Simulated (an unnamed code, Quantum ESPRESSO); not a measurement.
# Fe(100), 7 layers: vacuum level and surface dipole, part 5 of 7

Wanted: work functions and the surface dipole of Fe(100), 7 layers at several levels.

Quantum ESPRESSO 7.5; plane-wave DFT, PBE, GBRV ultrasoft pseudopotentials; geometry and cross-check by the unnamed code with PAW datasets.

So far. Step 8 (SCF with pw.x: open boundaries by the effective …): The upper level is 3.874 eV against 3.873 eV from the periodic run.

## 9. Ground state: revPBE, GBRV ultrasoft

Next, another level on the same atoms.

Level of this step: plane-wave DFT, revPBE, GBRV ultrasoft pseudopotentials made under PBE (Quantum ESPRESSO 7.5). input_dft overrides the functional of the files.

File gbrv-revpbe.in:

```
&control
  prefix = 'gbrv-revpbe'
  outdir = './out'
  pseudo_dir = './pseudo'
  calculation = 'scf'
  tprnfor = .true.
/
&system
  ibrav = 0
  nat = 7
  ntyp = 1
  ecutwfc = 40
  ecutrho = 200
  input_dft = 'revpbe'
  occupations = 'smearing'
  smearing = 'mv'
  degauss = 0.02
  nspin = 2
  starting_magnetization(1) = 0.42
/
&electrons
  conv_thr = 1e-07
  mixing_beta = 0.4
  electron_maxstep = 120
  mixing_mode = 'local-TF'
/
ATOMIC_SPECIES
  Fe  55.8450  fe_pbe_v1.5.uspp.F.UPF
CELL_PARAMETERS angstrom
  2.87000000000000 0.00000000000000 0.00000000000000
  0.00000000000000 2.87000000000000 0.00000000000000
  0.00000000000000 0.00000000000000 24.61000000000000
ATOMIC_POSITIONS crystal
  Fe  0.000000000000 0.000000000000 0.328877906286
  Fe  0.500000000000 0.500000000000 0.383622740759
  Fe  0.000000000000 0.000000000000 0.441690369800
  Fe  0.500000000000 0.500000000000 0.500000000000
  Fe  0.000000000000 0.000000000000 0.558309630200
  Fe  0.500000000000 0.500000000000 0.616377262286
  Fe  0.000000000000 0.000000000000 0.671122097595
K_POINTS automatic
  8 8 1 0 0 0
```

Command:

```sh
> OMP_NUM_THREADS=1 mpirun -n 4 pw.x -nk 4 -in gbrv-revpbe.in > gbrv-revpbe.out
```

Output:

```text
[banner, memory and clock lines left out]
Program PWSCF v.7.5 starts
[citation notice left out]

[...]
Message from routine setup:
[...]
bravais-lattice index     =            0
     lattice parameter (alat)  =       5.4235  a.u.
     unit-cell volume          =    1367.9556 (a.u.)^3
     number of atoms/cell      =            7
     number of atomic types    =            1
     number of electrons       =       112.00
     number of Kohn-Sham states=           67
     kinetic-energy cutoff     =      40.0000  Ry
     charge density cutoff     =     200.0000  Ry
     scf convergence threshold =      1.0E-07
     mixing beta               =       0.4000
     number of iterations used =            8  local-TF  mixing
     Exchange-correlation= REVPBE
                           (   1   4   4   4   0   0   0)

[...]
PseudoPot. # 1 for Fe read from file:
     ./pseudo/fe_pbe_v1.5.uspp.F.UPF
     Pseudo is Ultrasoft + core correction, Zval = 16.0
     Generated by new atomic code, or converted to UPF format
     Using radial grid of  861 points,  6 beta functions with:
                l(1) =   0
                l(2) =   0
                l(3) =   1
                l(4) =   1
                l(5) =   2
                l(6) =   2
     Q(r) pseudized with  8 coefficients,  rinner =    1.000   1.000   1.000
                                                       1.000   1.000

     atomic species   valence    mass     pseudopotential
     Fe               16.00    55.84500     Fe( 1.00)

     Starting magnetic structure
     atomic species   magnetization
     Fe              0.420

     16 Sym. Ops., with inversion, found

[...]
number of k points=    15  Marzari-Vanderbilt smearing, width (Ry)=  0.0200
[...]
Dense  grid:    65409 G-vectors     FFT dimensions: (  25,  25, 216)

     Smooth grid:    46807 G-vectors     FFT dimensions: (  24,  24, 192)

     Check: negative core charge=   -0.000037
     Generating pointlists ...
     new r_m :   0.3501 (alat units)  1.8988 (a.u.) for type    1

     Initial potential from superposition of free atoms

     starting charge     105.0000, renormalised to     112.0000

     negative rho (up, down):  3.601E-04 1.471E-04
     Starting wfcs are   91 randomized atomic wfcs

     Self-consistent Calculation

     iteration #  1     ecut=    40.00 Ry     beta= 0.40
     Davidson diagonalization with overlap
     ethr =  1.00E-02,  avg # of iterations =  4.4

     negative rho (up, down):  8.233E-02 2.999E-08

     total energy              =   -1751.23210964 Ry
     estimated scf accuracy    <      19.26115557 Ry

     total magnetization       =    21.46 Bohr mag/cell
     absolute magnetization    =    22.80 Bohr mag/cell

     iteration #  2     ecut=    40.00 Ry     beta= 0.40
[...]
negative rho (up, down):  2.055E-02 8.400E-03

[...]
total energy              =   -1751.22480726 Ry
     estimated scf accuracy    <       4.34402714 Ry

     total magnetization       =    21.24 Bohr mag/cell
     absolute magnetization    =    21.80 Bohr mag/cell

     iteration #  3     ecut=    40.00 Ry     beta= 0.40
[...]
negative rho (up, down):  1.357E-02 4.291E-04

[...]
total energy              =   -1752.40572563 Ry
     estimated scf accuracy    <       0.94115866 Ry

     total magnetization       =    18.98 Bohr mag/cell
     absolute magnetization    =    19.80 Bohr mag/cell

     iteration #  4     ecut=    40.00 Ry     beta= 0.40
[...]
negative rho (up, down):  5.862E-03 1.936E-07

[...]
total energy              =   -1752.47101744 Ry
     estimated scf accuracy    <       0.53615007 Ry

     total magnetization       =    19.30 Bohr mag/cell
     absolute magnetization    =    20.25 Bohr mag/cell

     iteration #  5     ecut=    40.00 Ry     beta= 0.40
[...]
negative rho (up, down):  6.909E-06 5.515E-05

[...]
total energy              =   -1752.56368369 Ry
     estimated scf accuracy    <       0.22908595 Ry

     total magnetization       =    19.25 Bohr mag/cell
     absolute magnetization    =    20.19 Bohr mag/cell

     iteration #  6     ecut=    40.00 Ry     beta= 0.40
[...]
negative rho (up, down):  4.169E-09 2.430E-06

[...]
total energy              =   -1752.56386652 Ry
     estimated scf accuracy    <       0.16108756 Ry

     total magnetization       =    17.79 Bohr mag/cell
     absolute magnetization    =    18.86 Bohr mag/cell

[...]
iteration # 19     ecut=    40.00 Ry     beta= 0.40
[...]
negative rho (up, down):  3.579E-04 9.265E-04

[...]
total energy              =   -1752.56996104 Ry
     estimated scf accuracy    <       0.00000217 Ry

     total magnetization       =    18.13 Bohr mag/cell
     absolute magnetization    =    19.12 Bohr mag/cell

     iteration # 20     ecut=    40.00 Ry     beta= 0.40
[...]
negative rho (up, down):  3.878E-04 9.196E-04

[...]
total energy              =   -1752.56996131 Ry
     estimated scf accuracy    <       0.00000021 Ry

     total magnetization       =    18.13 Bohr mag/cell
     absolute magnetization    =    19.12 Bohr mag/cell

     iteration # 21     ecut=    40.00 Ry     beta= 0.40
[...]
negative rho (up, down):  3.930E-04 9.168E-04

[...]
total energy              =   -1752.56996145 Ry
     estimated scf accuracy    <       0.00000011 Ry

     total magnetization       =    18.13 Bohr mag/cell
     absolute magnetization    =    19.12 Bohr mag/cell

     iteration # 22     ecut=    40.00 Ry     beta= 0.40
[...]
negative rho (up, down):  4.038E-04 9.216E-04

     Magnetic moment per site  (integrated on atomic sphere of radius R)
     atom   1 (R=0.350)  charge= 14.1919  magn=  2.9683
     atom   2 (R=0.350)  charge= 14.3488  magn=  2.3909
     atom   3 (R=0.350)  charge= 14.3076  magn=  2.5247
     atom   4 (R=0.350)  charge= 14.3098  magn=  2.4221
     atom   5 (R=0.350)  charge= 14.3076  magn=  2.5247
     atom   6 (R=0.350)  charge= 14.3488  magn=  2.3909
     atom   7 (R=0.350)  charge= 14.1919  magn=  2.9683

[...]
End of self-consistent calculation

 ------ SPIN UP ------------

          k = 0.0000 0.0000 0.0000 (  5909 PWs)   bands (ev):

   -83.8273 -83.8273 -83.1790 -83.1666 -83.0195 -83.0142 -83.0070 -50.0271
   -50.0271 -49.7656 -49.7656 -49.7656 -49.7656 -49.2434 -49.2313 -49.2313
   -49.2313 -49.1942 -49.1942 -49.0547 -49.0412 -49.0412 -49.0193 -49.0193
   -48.9915 -48.9697 -48.9697 -48.9584  -3.0116  -2.2186  -0.8560   0.3688
     0.3954   0.4420   0.5780   0.6691   0.8945   1.1778   1.9055   2.4399
     2.4399   2.4401   2.4401   2.6017   2.6821   2.7152   2.7152   2.7371
     2.8872   2.8872   3.0501   3.0680   3.1004   3.3780   3.4565   3.4565
     3.5623   3.8014   4.0363   4.1214   4.1214   4.1736   4.3520   4.5904
     4.7258   4.7258   4.8831

          k = 0.0000 0.1250 0.0000 (  5889 PWs)   bands (ev):

   -83.8264 -83.8264 -83.1762 -83.1652 -83.0190 -83.0146 -83.0086 -50.0275
   -50.0275 -49.7740 -49.7740 -49.7636 -49.7636 -49.2542 -49.2506 -49.2239
   -49.2236 -49.2037 -49.1902 -49.0600 -49.0418 -49.0379 -49.0235 -49.0075
   -49.0072 -48.9765 -48.9622 -48.9601  -2.7047  -1.9344  -0.6292   0.4822
     0.5095   0.5747   0.6507   0.8182   0.9373   1.2882   1.9086   2.2670
     2.3129   2.3267   2.3343   2.4463   2.4936   2.5043   2.6535   2.7165
     2.8456   3.1240   3.1495   3.2370   3.3158   3.3711   3.4936   3.5257
     3.8075   3.8441   3.9401   3.9580   3.9959   4.3367   4.4266   4.4775
     4.4984   4.8310   4.8958

[...]
the Fermi energy is     5.0755 ev

!    total energy              =   -1752.56996141 Ry
     estimated scf accuracy    <       0.00000007 Ry
     smearing contrib. (-TS)   =       0.00355251 Ry
     internal energy E=F+TS    =   -1752.57351391 Ry

     The total energy is F=E-TS. E is the sum of the following terms:
     one-electron contribution =  -15773.11720530 Ry
     hartree contribution      =    7899.69448200 Ry
     xc contribution           =    -204.93644246 Ry
     ewald contribution        =    6325.78565184 Ry

     total magnetization       =    18.13 Bohr mag/cell
     absolute magnetization    =    19.12 Bohr mag/cell

     convergence has been achieved in  22 iterations

     negative rho (up, down):  4.038E-04 9.216E-04

     Forces acting on atoms (cartesian axes, Ry/au):

     atom    1 type  1   force =     0.00000000    0.00000000   -0.00945748
     atom    2 type  1   force =     0.00000000    0.00000000   -0.00198930
     atom    3 type  1   force =     0.00000000    0.00000000    0.01075749
     atom    4 type  1   force =     0.00000000    0.00000000    0.00000000
     atom    5 type  1   force =     0.00000000    0.00000000   -0.01075749
     atom    6 type  1   force =     0.00000000    0.00000000    0.00198930
     atom    7 type  1   force =     0.00000000    0.00000000    0.00945748

     Total force =     0.020451     Total SCF correction =     0.001625

[...]
```

Read from the output:

| Item | Value |
| --- | --- |
| free energy | -23844.9291 eV |
| Fermi energy | 5.075 eV |
| magnetization | 18.13 μB |
| absolute magnetization | 19.12 μB |
| site moments | 2.968, 2.391, 2.525, 2.422, 2.525, 2.391, 2.968 μB |

## 10. Potential by pp.x

File gbrv-revpbe.pot.in:

```
&inputpp
  prefix = 'gbrv-revpbe'
  outdir = './out'
  filplot = 'gbrv-revpbe.pot.dat'
  plot_num = 11
/
```

Command:

```sh
> OMP_NUM_THREADS=1 mpirun -n 4 pp.x -in gbrv-revpbe.pot.in > gbrv-revpbe.pot.out
```

Read from the output:

| Property | Result |
| --- | --- |
| work function of the upper face | 3.746 eV |
| slope of the potential above | 5.50e-4 eV/Å |
| upper vacuum line continued to the top atoms, over the Fermi level | 3.743 eV |
| work function of the lower face | 3.746 eV |
| slope of the potential below | -3.76e-4 eV/Å |
| lower vacuum line continued to the bottom atoms, over the Fermi level | 3.744 eV |

The upper face goes from 3.873 eV (PBE, GBRV) to 3.746 eV, a change of -0.127 eV.

## 11. Ground state: PBE, SSSP efficiency

Level of this step: plane-wave DFT, PBE, SSSP efficiency pseudopotentials (Quantum ESPRESSO 7.5).

sssp-pbe.in is the input of step 9 with these lines changed:

```diff
@@ -1,3 +1,3 @@
 &control
-  prefix = 'gbrv-revpbe'
+  prefix = 'sssp-pbe'
   outdir = './out'
@@ -11,5 +11,4 @@
   ntyp = 1
-  ecutwfc = 40
-  ecutrho = 200
-  input_dft = 'revpbe'
+  ecutwfc = 45
+  ecutrho = 360
   occupations = 'smearing'
@@ -27,3 +26,3 @@
 ATOMIC_SPECIES
-  Fe  55.8450  fe_pbe_v1.5.uspp.F.UPF
+  Fe  55.8450  Fe.pbe-spn-kjpaw_psl.0.2.1.UPF
 CELL_PARAMETERS angstrom
```

Command:

```sh
> OMP_NUM_THREADS=1 mpirun -n 4 pw.x -nk 4 -in sssp-pbe.in > sssp-pbe.out
```

Output:

```text
[banner, memory and clock lines left out]
Program PWSCF v.7.5 starts
[citation notice left out]

[...]
Message from routine setup:
[...]
bravais-lattice index     =            0
     lattice parameter (alat)  =       5.4235  a.u.
     unit-cell volume          =    1367.9556 (a.u.)^3
     number of atoms/cell      =            7
     number of atomic types    =            1
     number of electrons       =       112.00
     number of Kohn-Sham states=           67
     kinetic-energy cutoff     =      45.0000  Ry
     charge density cutoff     =     360.0000  Ry
     scf convergence threshold =      1.0E-07
     mixing beta               =       0.4000
     number of iterations used =            8  local-TF  mixing
     Exchange-correlation= SLA  PW   PBX  PBC
                           (   1   4   3   4   0   0   0)

[...]
PseudoPot. # 1 for Fe read from file:
     ./pseudo/Fe.pbe-spn-kjpaw_psl.0.2.1.UPF
     Pseudo is Projector augmented-wave + core cor, Zval = 16.0
     Generated using "atomic" code by A. Dal Corso  v.5.0.99 svn rev. 10869
     Shape of augmentation charge: PSQ
     Using radial grid of 1191 points,  6 beta functions with:
                l(1) =   0
                l(2) =   0
                l(3) =   1
                l(4) =   1
                l(5) =   2
                l(6) =   2
     Q(r) pseudized with 0 coefficients

     atomic species   valence    mass     pseudopotential
     Fe               16.00    55.84500     Fe( 1.00)

     Starting magnetic structure
     atomic species   magnetization
     Fe              0.420

     16 Sym. Ops., with inversion, found

[...]
number of k points=    15  Marzari-Vanderbilt smearing, width (Ry)=  0.0200
[...]
Dense  grid:   157901 G-vectors     FFT dimensions: (  36,  36, 288)

     Smooth grid:    55899 G-vectors     FFT dimensions: (  24,  24, 200)

     Check: negative core charge=   -0.000066
     Generating pointlists ...
     new r_m :   0.3501 (alat units)  1.8988 (a.u.) for type    1

     Initial potential from superposition of free atoms

     starting charge     111.9969, renormalised to     112.0000

     negative rho (up, down):  7.227E-04 2.952E-04
     Starting wfcs are   91 randomized atomic wfcs
     Checking if some PAW data can be deallocated...

     Self-consistent Calculation

     iteration #  1     ecut=    45.00 Ry     beta= 0.40
     Davidson diagonalization with overlap
     ethr =  1.00E-02,  avg # of iterations =  2.0

     negative rho (up, down):  5.423E-06 1.648E-04

     total energy              =   -2303.75323206 Ry
     estimated scf accuracy    <       6.65196724 Ry

     total magnetization       =    21.62 Bohr mag/cell
     absolute magnetization    =    22.22 Bohr mag/cell

     iteration #  2     ecut=    45.00 Ry     beta= 0.40
[...]
negative rho (up, down):  2.847E-04 2.333E-03

[...]
total energy              =   -2304.34714701 Ry
     estimated scf accuracy    <       2.21190032 Ry

     total magnetization       =    20.87 Bohr mag/cell
     absolute magnetization    =    21.65 Bohr mag/cell

     iteration #  3     ecut=    45.00 Ry     beta= 0.40
[...]
negative rho (up, down):  2.991E-04 3.236E-03

[...]
total energy              =   -2304.46701861 Ry
     estimated scf accuracy    <       0.57328070 Ry

     total magnetization       =    19.42 Bohr mag/cell
     absolute magnetization    =    20.48 Bohr mag/cell

     iteration #  4     ecut=    45.00 Ry     beta= 0.40
[...]
negative rho (up, down):  1.371E-05 1.985E-03

[...]
total energy              =   -2304.51088053 Ry
     estimated scf accuracy    <       0.11398008 Ry

     total magnetization       =    18.00 Bohr mag/cell
     absolute magnetization    =    19.14 Bohr mag/cell

     iteration #  5     ecut=    45.00 Ry     beta= 0.40
[...]
negative rho (up, down):  1.080E-05 1.299E-03

[...]
total energy              =   -2304.53006696 Ry
     estimated scf accuracy    <       0.27391146 Ry

     total magnetization       =    17.98 Bohr mag/cell
     absolute magnetization    =    19.08 Bohr mag/cell

     iteration #  6     ecut=    45.00 Ry     beta= 0.40
[...]
negative rho (up, down):  2.019E-07 8.553E-04

[...]
total energy              =   -2304.52602697 Ry
     estimated scf accuracy    <       0.09706366 Ry

     total magnetization       =    17.72 Bohr mag/cell
     absolute magnetization    =    18.80 Bohr mag/cell

[...]
iteration # 19     ecut=    45.00 Ry     beta= 0.40
[...]
negative rho (up, down):  9.191E-04 3.765E-03

[...]
total energy              =   -2304.52093118 Ry
     estimated scf accuracy    <       0.00000101 Ry

     total magnetization       =    17.61 Bohr mag/cell
     absolute magnetization    =    18.48 Bohr mag/cell

     iteration # 20     ecut=    45.00 Ry     beta= 0.40
[...]
negative rho (up, down):  9.307E-04 3.757E-03

[...]
total energy              =   -2304.52093189 Ry
     estimated scf accuracy    <       0.00000086 Ry

     total magnetization       =    17.61 Bohr mag/cell
     absolute magnetization    =    18.48 Bohr mag/cell

     iteration # 21     ecut=    45.00 Ry     beta= 0.40
[...]
negative rho (up, down):  9.379E-04 3.757E-03

[...]
total energy              =   -2304.52093213 Ry
     estimated scf accuracy    <       0.00000025 Ry

     total magnetization       =    17.61 Bohr mag/cell
     absolute magnetization    =    18.48 Bohr mag/cell

     iteration # 22     ecut=    45.00 Ry     beta= 0.40
[...]
negative rho (up, down):  9.317E-04 3.754E-03

     Magnetic moment per site  (integrated on atomic sphere of radius R)
     atom   1 (R=0.350)  charge= 14.2093  magn=  2.9054
     atom   2 (R=0.350)  charge= 14.3613  magn=  2.3221
     atom   3 (R=0.350)  charge= 14.3210  magn=  2.4292
     atom   4 (R=0.350)  charge= 14.3237  magn=  2.2981
     atom   5 (R=0.350)  charge= 14.3210  magn=  2.4292
     atom   6 (R=0.350)  charge= 14.3613  magn=  2.3221
     atom   7 (R=0.350)  charge= 14.2093  magn=  2.9054

[...]
End of self-consistent calculation

 ------ SPIN UP ------------

          k = 0.0000 0.0000 0.0000 (  6919 PWs)   bands (ev):

   -83.7540 -83.7540 -83.1983 -83.1871 -83.0252 -83.0224 -83.0105 -49.9325
   -49.9313 -49.6882 -49.6882 -49.6882 -49.6882 -49.2459 -49.2386 -49.2378
   -49.2378 -49.2034 -49.2034 -49.0459 -49.0362 -49.0362 -49.0166 -49.0166
   -48.9828 -48.9596 -48.9596 -48.9490  -3.1446  -2.3273  -0.9421   0.2399
     0.3170   0.3170   0.4679   0.5714   0.8147   1.0701   1.7988   2.4405
     2.4405   2.4425   2.4425   2.5791   2.6331   2.6730   2.6730   2.6750
     2.8517   2.8517   3.0290   3.0428   3.0956   3.2673   3.4438   3.4438
     3.5475   3.6740   3.9039   4.1083   4.1083   4.1710   4.2280   4.5709
     4.7090   4.7090   4.8624

          k = 0.0000 0.1250 0.0000 (  6959 PWs)   bands (ev):

   -83.7532 -83.7532 -83.1957 -83.1858 -83.0249 -83.0229 -83.0118 -49.9329
   -49.9327 -49.6977 -49.6973 -49.6874 -49.6872 -49.2592 -49.2542 -49.2315
   -49.2293 -49.2135 -49.2018 -49.0556 -49.0402 -49.0357 -49.0227 -49.0030
   -49.0006 -48.9688 -48.9515 -48.9507  -2.8354  -2.0435  -0.7179   0.3597
     0.4318   0.4536   0.5426   0.7254   0.8504   1.1932   1.8101   2.2472
     2.3008   2.3185   2.3339   2.4190   2.4282   2.4924   2.6076   2.7017
     2.8320   3.0681   3.1236   3.2067   3.3032   3.3245   3.4160   3.4756
     3.6809   3.8365   3.8629   3.9371   3.9392   4.2208   4.4054   4.4667
     4.4797   4.8138   4.8761

[...]
the Fermi energy is     4.9526 ev

!    total energy              =   -2304.52093218 Ry
     total all-electron energy =    -17818.596681 Ry
     estimated scf accuracy    <       0.00000009 Ry
     smearing contrib. (-TS)   =       0.00286767 Ry
     internal energy E=F+TS    =   -2304.52379985 Ry

     The total energy is F=E-TS. E is the sum of the following terms:
     one-electron contribution =  -15745.29854686 Ry
     hartree contribution      =    7891.69807425 Ry
     xc contribution           =    -243.70415821 Ry
     ewald contribution        =    6325.78565184 Ry
     one-center paw contrib.   =    -533.00482087 Ry

     total magnetization       =    17.61 Bohr mag/cell
     absolute magnetization    =    18.48 Bohr mag/cell

     convergence has been achieved in  22 iterations

     negative rho (up, down):  9.317E-04 3.754E-03

     Forces acting on atoms (cartesian axes, Ry/au):

     atom    1 type  1   force =     0.00000000    0.00000000   -0.01024217
     atom    2 type  1   force =     0.00000000    0.00000000   -0.00040974
     atom    3 type  1   force =     0.00000000    0.00000000    0.01341507
     atom    4 type  1   force =     0.00000000    0.00000000    0.00000000
     atom    5 type  1   force =     0.00000000    0.00000000   -0.01341507
     atom    6 type  1   force =     0.00000000    0.00000000    0.00040974
     atom    7 type  1   force =     0.00000000    0.00000000    0.01024217

     Total force =     0.023876     Total SCF correction =     0.001893

[...]
```

This step gave:

```
free energy            : -31354.6046 eV
Fermi energy           : 4.953 eV
magnetization          : 17.61 μB
absolute magnetization : 18.48 μB
site moments           : 2.905, 2.322, 2.429, 2.298, 2.429, 2.322, 2.905 μB
```

(Continued in part 6 of 7.)

[Logs are printed without paths, hosts, clocks, repeated set-up lines and the standing remarks that a program may print on its own settings, such as how far it seeks lower states.]

[Hosts, paths, dates, database ids (printed as entryN), source tags and the programs' standing remarks are cut or masked in the printed files.]

[Maps of the electrostatic potential energy from the unnamed code leave out the sawtooth potential of an applied field or a dipole correction, so their vacuum need not be flat; planar profiles and work functions include it.]
